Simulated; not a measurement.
# Ti2NO2 MXene monolayer in a perpendicular field, part 2 of 2

Wanted: the out-of-plane response of the Ti2NO2 MXene monolayer. A positive field points along +c.

Plane-wave DFT, PBE-D3(BJ), built-in PAW.

So far. Step 2 (Relaxing the slab): The lattice constant a goes from 3.029 to 2.978 Å.

## Step 3: Atoms held, field 0

A sawtooth potential applies the field, turning back in the middle of the vacuum. With the dipole correction the typed value is the field outside the slab. The induced dipole is small, so the SCF threshold is tight.

The cell differs from the one that the last finished run ended in (c 40.416 → 22.424 Å).

input.yaml

```yaml
crystal:
  lattice:
    - [2.9775191248, 0.0, 0.0]
    - [-1.4887595624, 2.5786072024, 0.0]
    - [0.0, 0.0, 22.4241366295]
  atoms:
    - { symbol: O, position: [0.3333333333, 0.6666666667, 0.4013532449] }
    - { symbol: Ti, position: [0.6666666667, 0.3333333333, 0.4437393157] }
    - { symbol: "N", position: [0.0, 0.0, 0.5] }
    - { symbol: Ti, position: [0.3333333333, 0.6666666667, 0.5562606843] }
    - { symbol: O, position: [0.6666666667, 0.3333333333, 0.5986467551] }
kpoints:
  mp_grid: { grid: [18, 18, 1] }
  band_path:
    path: [[0, 0, 0], [0.5, 0, 0], [0.33333333, 0.33333333, 0], [0, 0, 0]]
    npoints: 16
hamiltonian:
  xc: pbe
  dispersion: d3bj
scf:
  occupations: { method: fermi_dirac, width: 0.02585 }
  convergence: { dr2_threshold: 1.0e-10 }
efield:
  axis: 3
  dipole_correction: true
  ramp_position: 0.97
  ramp_width: 0.06
  amplitude: 0
output:
  dos: { projected: true, e_range: [-6, 5] }
  write_potential: true
  write_density: true
  volumetric_format: npy
  elf: true
```

Launch:

```sh
$ dft run input.yaml --threads 2 --pin off --max-ram 3072MiB --backend cpu --events-out ev --progress --plain --runs-dir out
```

Numbers of over 12 decimals in the logs are rounded to 6 here.

The log of the run:

```text
[...]
Crystal: 5 atoms, lattice volume = 172.169 Å³
Basis set: ecut = 420 eV, 3279 PW (Γ)
Bands: 26, of which v1, the nominal top of the filled ones, is band 21 counted from 1 (20 counted from 0)
Symmetry: 6 space group operations
k-points: 37 of 324 (time reversal used)
[...]
SCF iter   1: F=—  HF=-6526.471182 eV  |F-HF|=—  |Δ(HF+E_count)|=         —  Δρ=4.69e-3  dr2=1.02e-1  ethr=1.77e-3  p=0.000 e·Å  D=6.85e-14 V/Å  ΔV_dip=-0.00 eV  dr2_dipole=2.54e-8  V_vac-E_F(+/−)=5.43/5.43 eV  ⟨swp⟩=7.2  Hψ=4731  notcnv=0
efield: sawtooth ramp at fractional position 0.9700 (set: `efield.ramp_position`, or a place that a band, a saddle search or an elastic batch's reference lends), width 0.0600; the density the first Hamiltonian is built on has a dipole p = 0.000 e·Å; the dipole correction subtracts the counter field D = 6.85e-14 V/Å, which shifts the + side's vacuum level by -0.00 eV against the − side's; the planar-averaged density in the ramp window peaks in size at 2.0e-6 e/Å³
[...]
SCF iter   2: F=—  HF=-6526.457912 eV  |F-HF|=—  |Δ(HF+E_count)|=   1.33e-2  Δρ=4.14e-3  dr2=3.23e-2  ethr=2.50e-4  p=-0.000 e·Å  D=-3.40e-5 V/Å  ΔV_dip=0.00 eV  dr2_dipole=2.31e-8  V_vac-E_F(+/−)=5.83/5.83 eV  ⟨swp⟩=3.1  Hψ=1980  notcnv=0  defer=29
[...]
SCF iter   9: F=-6526.453062 eV  HF=-6526.453062 eV  |F-HF|=7.73e-11  |Δ(HF+E_count)|=   1.09e-9  Δρ=1.23e-7  dr2=1.88e-11  ethr=1.00e-12  p=-0.000 e·Å  D=-2.08e-8 V/Å  ΔV_dip=0.00 eV  dr2_dipole=1.68e-13  V_vac-E_F(+/−)=5.79/5.79 eV  ⟨swp⟩=8.8  Hψ=3101  notcnv=0
SCF 1 converged in 9 iterations: F = -6526.453062 eV  dr2 = 1.88e-11
[...]
NSCF: frozen V_eff on 49 k-points
efield: sawtooth ramp at fractional position 0.9700 (kept from the solve that this one continues, or follows in the run), width 0.0600; the density the first Hamiltonian is built on has a dipole p = -0.000 e·Å; the dipole correction subtracts the counter field D = -2.08e-8 V/Å, which shifts the + side's vacuum level by +0.00 eV against the − side's; the planar-averaged density in the ramp window peaks in size at 3.7e-6 e/Å³
[...]
SCF converged after 9 iterations
Free energy (F): -6526.453062 eV
[...]
Internal energy: -6526.446151 eV  (E = F + TS)
E sigma→0 (E₀):  -6526.449607 eV
Entropy (-TS):   -0.006912 eV (-1.382 meV/atom)
Fermi energy:    -0.217570 eV
Dipole field:    D = 0.000001 V/Å  (p = 0.000001 e·Å, saw-weighted, corrected)
Work function:   Φ+ = 5.7889 eV   Φ− = 5.7889 eV
Levels:          The Fermi level and band energies are counted from a zero that moves with the ramp; work functions are not
[...]
--- Band table (eV; the first three rows and the last of 37) ---
  k-point 0: bands = [... 17 lower, -3.0126, -2.4875, -2.4875, -0.1842, -0.1842, 0.5684, 0.7598, 0.7598, ... 1 higher]
  k-point 1: bands = [... 17 lower, -2.9266, -2.7306, -2.6045, -0.1197, -0.0593, 0.4449, 0.7650, 0.9242, ... 1 higher]
  k-point 2: bands = [... 17 lower, -3.3358, -2.8790, -2.7601, -0.1273, 0.2175, 0.4601, 0.8102, 1.1383, ... 1 higher]
  k-point 36: bands = [... 17 lower, -4.6123, -4.0199, -4.0199, 0.3754, 0.7929, 0.7929, 1.5976, 1.7269, ... 1 higher]
```

Wall time 20 s (2 threads of Arm Neoverse V2, shared host); peak memory 0.46 GiB; 38 s of CPU time.

Reading the cycles: dr2 is the Hartree energy of the density residual (eV), the measure of convergence; HF is the Harris–Foulkes estimate of the energy, which meets the free energy F at convergence.

This step gave:

```yaml
energy_at_zero_smearing: -6526.4496 eV
work_function_upper_face: 5.789 eV
dipole_along_the_normal: 5.46e-7 e·Å
```

Running mean over a fixed 2.5 Å (it still follows the layers) of the planar mean; the ramp of the sawtooth is left out. The electron's electrostatic potential energy less the Fermi level by z:

z (Å), electron's electrostatic potential energy less the Fermi level (eV) and a bar from the least value:
```
     2.99        5.8 ##############################
     3.44        5.8 ##############################
     3.89        5.8 ##############################
     4.34        5.8 ##############################
     4.78        5.8 ##############################
     5.23        5.8 ##############################
     5.68        5.8 ##############################
     6.13        5.8 ##############################
     6.58        5.7 ##############################
     7.03        5.6 ##############################
     7.47        4.5 ############################
     7.92        2.1 #######################
     8.37       -1.2 #################
     8.82       -4.5 ###########
     9.27       -7.5 ######
     9.72       -9.7 ##
    10.17      -10.9 
    10.61      -10.6 #
    11.06      -10.3 #
    11.36      -10.3 #
    11.81      -10.6 #
    12.26      -10.9 
    12.71       -9.7 ##
    13.16       -7.5 ######
    13.60       -4.5 ###########
    14.05       -1.2 #################
    14.50        2.1 #######################
    14.95        4.5 ############################
    15.40        5.6 ##############################
    15.85        5.7 ##############################
    16.29        5.8 ##############################
    16.74        5.8 ##############################
    17.19        5.8 ##############################
    17.64        5.8 ##############################
    18.09        5.8 ##############################
    18.54        5.8 ##############################
    18.99        5.8 ##############################
    19.43        5.8 ##############################
```

The density of states has structure finer than the step of the table below, so its rows give means over 0.25 eV, whole bins alone (the curve runs from -6 to 1.64 eV). Peaks (eV: height): -5.750: 17.3, -5.590: 9.59, -5.280: 20.9, -4.480: 18.8, -3.960: 10.1, -3.330: 22.3, 1.060: 16.6.

Table of density of states by energy, zero at the Fermi level; means over each step:

energy (eV), density of states (states/eV a cell) and a bar:
```
    -5.75        6.4 #########################
    -5.50        4.0 ################
    -5.25        7.6 ##############################
    -5.00        4.3 #################
    -4.75        2.9 ###########
    -4.50        7.4 #############################
    -4.25        2.9 ###########
    -4.00        5.8 #######################
    -3.75        3.3 #############
    -3.50        3.9 ###############
    -3.25        4.6 ##################
    -3.00        1.3 #####
    -2.75        1.2 #####
    -2.50        1.4 ######
    -2.25        0.1 
    -2.00        0.0 
    -1.75        0.0 
    -1.50        0.0 
    -1.25        0.0 
    -1.00        0.0 
    -0.75        0.0 
    -0.50        0.2 #
    -0.25        2.1 ########
     0.00        3.6 ##############
     0.25        1.9 #######
     0.50        1.1 ####
     0.75        2.1 ########
     1.00        7.2 ############################
     1.25        6.7 ##########################
     1.50        4.3 #################
```

Projected DOS per atom over height of the atomic layer and energy from the Fermi level. Layers: O Ti N Ti O from below.

Ten even steps from '_' (0.00 states/eV) to '@' (3.31 states/eV), each cell a mean:
```
__**__**__
__@@__@@__
__::__::__
__..__..__
__--__--__
__::__::__
__________
__________
__________
__________
__________
__________
..__..__..
____..____
--__==__--
--__::__--
==..::..==
**..__..**
--..__..--
==--==--==
--::::::--
==::--::==
```
Columns: height of the atomic layer (Å) from 9 to 13.4 (not evenly spaced); rows upwards: energy from the Fermi level (eV) from -5.96 to 1.6.

Electronic bands along the path, in eV, zero at the Fermi level:

| point | band 17 | band 18 | band 19 | band 20 | band 21 | band 22 | band 23 | band 24 |
| --- | --- | --- | --- | --- | --- | --- | --- | --- |
| Γ | -4.93 | -2.79 | -2.27 | -2.27 | 0.03 | 0.03 | 0.79 | 0.98 |
| halfway | -4.73 | -4.07 | -3.34 | -2.86 | -0.18 | 0.90 | 1.12 | 1.61 |
| M | -4.49 | -4.49 | -3.44 | -3.34 | -0.43 | 1.03 | 1.63 | 1.88 |
| halfway | -4.49 | -4.30 | -3.93 | -3.38 | 0.12 | 1.06 | 1.35 | 1.81 |
| K | -4.39 | -4.39 | -3.80 | -3.80 | 0.59 | 1.01 | 1.01 | 1.82 |
| halfway | -4.51 | -3.96 | -3.90 | -2.97 | 0.07 | 0.88 | 1.38 | 1.41 |
| Γ | -4.93 | -2.79 | -2.27 | -2.27 | 0.03 | 0.03 | 0.79 | 0.98 |

Electrostatic potential energy in the ca plane at fractional y = 0.333, with atoms of Ti and O within 0.2 Å of it. With pseudopotentials it is smooth inside the atoms' cores, unlike the true potential.

Ten even steps from '0' (-38 eV) to '9' (6 eV), each cell a mean:
```
99999999999999999999863225788777668999999999
99999999999999999999740002688885003999999999
99999999999999999999730001688884001899999999
99999999999999999999841003688886114999999999
99999999999999999999874336788777778999999999
99999999999999999999987778887656789999999999
99999999999999999999988888877545789999999999
99999999999999999999887677887656789999999999
```
Columns run along c (16.0 Å, from fractional 0.07 to 0.78 of the cell; values clipped at the 3rd and 97th percentile), rows up along a (3.0 Å). Atoms in or near the plane, at fractional coordinates: Ti at (0.44, 0.67), O at (0.60, 0.67).

ELF in the ca plane at fractional y = 0.333, with atoms of Ti and O within 0.2 Å of it. It is the smooth field of the valence electrons, not physical close to the nuclei.

Ten even steps from '0' (0.00) to '9' (0.82), each cell a mean:
```
00000000000000012213552242114899741000000000
00000000000000000036465111148889962000000000
00000000000000000046136111159659973100000000
00000000000000000036564121138989962000000000
00000000000000013323432353113788631000000000
00000000000000136763114774111133200000000000
00000000000000147885226884121000000000000000
00000000000000136752113774111244210000000000
```
Columns run along c (16.0 Å, from fractional 0.12 to 0.83 of the cell), rows up along a (3.0 Å). Atoms in or near the plane, at fractional coordinates: Ti at (0.44, 0.67), O at (0.60, 0.67).

Valence density in the ca plane at fractional y = 0.333, with atoms of Ti and O within 0.2 Å of it. It is the smooth field of the valence electrons, not physical close to the nuclei.

Ten steps, logarithmic in the rise over the least value, from '0' (0.00 × 1e0 e/Å³) to '9' (9.56 × 1e0 e/Å³), each cell a mean:
```
00000000000000000001235664322234554200000000
00000000000000000000148996322235886310000000
00000000000000000000158997321236897410000000
00000000000000000001147985322235786310000000
00000000000000000001234653332234553200000000
00000000000000000012333323343333321000000000
00000000000000000012343223444443211000000000
00000000000000000002333323333333321100000000
```
Columns run along c (16.0 Å, from fractional 0.07 to 0.78 of the cell), rows up along a (3.0 Å). Atoms in or near the plane, at fractional coordinates: Ti at (0.44, 0.67), O at (0.60, 0.67).

The work function of the upper face is 5.79 eV.

## Step 4: Single point, field 0.1 V/Å

Edit input.yaml of step 3 so:

```diff
@@ -27,5 +27,4 @@
   ramp_width: 0.06
-  amplitude: 0
+  amplitude: 0.1
 output:
-  dos: { projected: true, e_range: [-6, 5] }
   write_potential: true
@@ -33,2 +32 @@
   volumetric_format: npy
-  elf: true
```

The log of the run:

```text
[...]
Crystal: 5 atoms, lattice volume = 172.169 Å³
Basis set: ecut = 420 eV, 3279 PW (Γ)
Bands: 26, of which v1, the nominal top of the filled ones, is band 21 counted from 1 (20 counted from 0)
Symmetry: 6 space group operations
k-points: 37 of 324 (time reversal used)
[...]
k-point 0: bands = [... 17 lower, -3.0127, -2.4877, -2.4877, -0.1845, -0.1845, 0.5681, 0.7596, 0.7596, ... 1 higher]
  k-point 1: bands = [... 17 lower, -2.9268, -2.7308, -2.6047, -0.1199, -0.0595, 0.4447, 0.7648, 0.9240, ... 1 higher]
  k-point 2: bands = [... 17 lower, -3.3360, -2.8792, -2.7602, -0.1275, 0.2173, 0.4599, 0.8100, 1.1381, ... 1 higher]
  k-point 36: bands = [... 17 lower, -4.6052, -4.0296, -4.0103, 0.3752, 0.7897, 0.7956, 1.5974, 1.7238, ... 1 higher]
[key lines of the parts left out:]
SCF converged after 13 iterations
Free energy (F): -6526.454223 eV
Fermi energy:    -0.217778 eV
Dipole field:    D = 0.024389 V/Å  (p = 0.023206 e·Å, saw-weighted, corrected)
```

It took 23 s on 2 threads; peak memory 0.45 GiB.

The dipole is 0.0232 e·Å.

## Step 5: Single point, field -0.1 V/Å

Edit input.yaml of step 4 so:

```diff
@@ -27,3 +27,3 @@
   ramp_width: 0.06
-  amplitude: 0.1
+  amplitude: -0.1
 output:
```

The log of the run:

```text
[...]
Crystal: 5 atoms, lattice volume = 172.169 Å³
Basis set: ecut = 420 eV, 3279 PW (Γ)
Bands: 26, of which v1, the nominal top of the filled ones, is band 21 counted from 1 (20 counted from 0)
Symmetry: 6 space group operations
k-points: 37 of 324 (time reversal used)
[...]
k-point 0: bands = [... 17 lower, -3.0127, -2.4877, -2.4877, -0.1845, -0.1845, 0.5681, 0.7596, 0.7596, ... 1 higher]
  k-point 1: bands = [... 17 lower, -2.9268, -2.7308, -2.6047, -0.1199, -0.0595, 0.4447, 0.7648, 0.9240, ... 1 higher]
  k-point 2: bands = [... 17 lower, -3.3360, -2.8792, -2.7602, -0.1275, 0.2173, 0.4599, 0.8100, 1.1381, ... 1 higher]
  k-point 36: bands = [... 17 lower, -4.6052, -4.0296, -4.0103, 0.3752, 0.7897, 0.7956, 1.5974, 1.7238, ... 1 higher]
[key lines of the parts left out:]
SCF converged after 13 iterations
Free energy (F): -6526.454223 eV
Fermi energy:    -0.217778 eV
Dipole field:    D = -0.024389 V/Å  (p = -0.023206 e·Å, saw-weighted, corrected)
```

The job ended after 23 s (2 threads; peak memory 0.45 GiB; 45 s of CPU time).

The dipole is -0.0232 e·Å.

## Step 6: Response, atoms held

This step: plane-wave DFT, PBE-D3(BJ), built-in PAW; response to a field along the normal, atoms held.

The dipoles give the slope, and the difference of two potentials shows where the field is screened.

Numbers from this step:

```yaml
equivalent_conductor_thickness_p_eps_0ae: 5.469 Å
distance_between_the_outer_atoms: 4.424 Å
```

Table of dipole of the cell by applied field:

| applied field (V/Å) | dipole of the cell (e·Å) |
| --- | --- |
| -0.1000 | -0.0232 |
| 0.0000 | 5.5e-7 |
| 0.1000 | 0.0232 |

Local field over the applied field, running mean. From the potentials at -0.1 and 0.1 V/Å; running mean over 2.5 Å. The local field over applied field by z:

| z (Å) | local field over applied field |
| --- | --- |
| 4.04 | 1.000 |
| 4.48 | 1.000 |
| 4.78 | 1.000 |
| 5.23 | 0.999 |
| 5.53 | 0.998 |
| 5.98 | 0.994 |
| 6.43 | 0.980 |
| 6.73 | 0.959 |
| 7.18 | 0.894 |
| 7.47 | 0.822 |
| 7.92 | 0.685 |
| 8.37 | 0.526 |
| 8.67 | 0.419 |
| 9.12 | 0.270 |
| 9.42 | 0.185 |
| 9.87 | 0.0939 |
| 10.32 | 0.0456 |
| 10.61 | 0.0304 |
| 11.06 | 0.0273 |
| 11.36 | 0.0272 |
| 11.81 | 0.0304 |
| 12.11 | 0.0456 |
| 12.56 | 0.0939 |
| 13.01 | 0.185 |
| 13.30 | 0.270 |
| 13.75 | 0.419 |
| 14.05 | 0.526 |
| 14.50 | 0.685 |
| 14.95 | 0.822 |
| 15.25 | 0.894 |
| 15.70 | 0.959 |
| 16.00 | 0.980 |
| 16.44 | 0.994 |
| 16.89 | 0.998 |
| 17.19 | 0.999 |
| 17.64 | 1.000 |
| 17.94 | 1.000 |
| 18.39 | 1.000 |

Electrons, planar mean, per unit field. Table of induced electron density by z:

| z (Å) | induced electron density (e/Å³ per V/Å) |
| --- | --- |
| 4.5 | 3.8e-7 |
| 5.0 | 1.5e-6 |
| 5.5 | 6.1e-6 |
| 6.0 | 2.4e-5 |
| 6.5 | 9.2e-5 |
| 7.0 | 3.3e-4 |
| 7.5 | 0.00104 |
| 8.0 | 0.00274 |
| 8.5 | 0.00372 |
| 9.0 | 0.00162 |
| 9.5 | 8.0e-4 |
| 10.0 | -3.1e-5 |
| 10.5 | 5.4e-4 |
| 11.0 | 1.0e-4 |
| 11.5 | -1.9e-4 |
| 12.0 | -4.2e-4 |
| 12.5 | 1.0e-5 |
| 13.0 | -0.00119 |
| 13.5 | -0.00167 |
| 14.0 | -0.00384 |
| 14.5 | -0.00242 |
| 15.0 | -8.9e-4 |
| 15.5 | -2.7e-4 |
| 16.0 | -7.5e-5 |
| 16.5 | -2.0e-5 |
| 17.0 | -4.9e-6 |
| 17.5 | -1.2e-6 |
| 18.0 | -3.1e-7 |

By hand: between -0.1 and 0.1 V/Å the dipole changes by 0.04641 e·Å, a slope of 0.2321 e·Å²/V. A perfect conductor of thickness t has p = ε₀AEt, so t = 180.95 × 0.2321 / 7.678 = 5.47 Å (e/ε₀ = 180.95 V·Å, A in Å²).

The induced dipole is that of a conductor 5.47 Å thick.

## Step 7: Outcome

```
gap without field                          : none
work function, upper face                  : 5.79 eV
equivalent conductor thickness, atoms held : 5.47 Å
```

In words: The induced dipole equals that of a perfect conductor 5.47 Å thick, while the outer atoms lie 4.42 Å apart. There is no gap over 0.03 eV, with or without the field. The first relaxation ran with spin and lost its moment, and the later runs have none; other magnetic states were not tried. The MXene's terminations sit over the metal atoms of its far layer; the site over carbon or nitrogen, which some compounds prefer, was not run.

[Logs are printed without paths, hosts, clocks, repeated set-up lines and the standing remarks that a program may print on its own settings, such as how far it seeks lower states.]

[Hosts, paths, dates, database ids (printed as entryN), source tags and the programs' standing remarks are cut or masked in the printed files.]

[Maps of the electrostatic potential energy from the program leave out the sawtooth potential of an applied field or a dipole correction, so their vacuum need not be flat; planar profiles and work functions include it.]

[The density of states shown here was stored with 400 of the rows of the run's finer table, so its peaks can read low, often by over a quarter, or be missed, and its means over a window can be off by a tenth or more.]
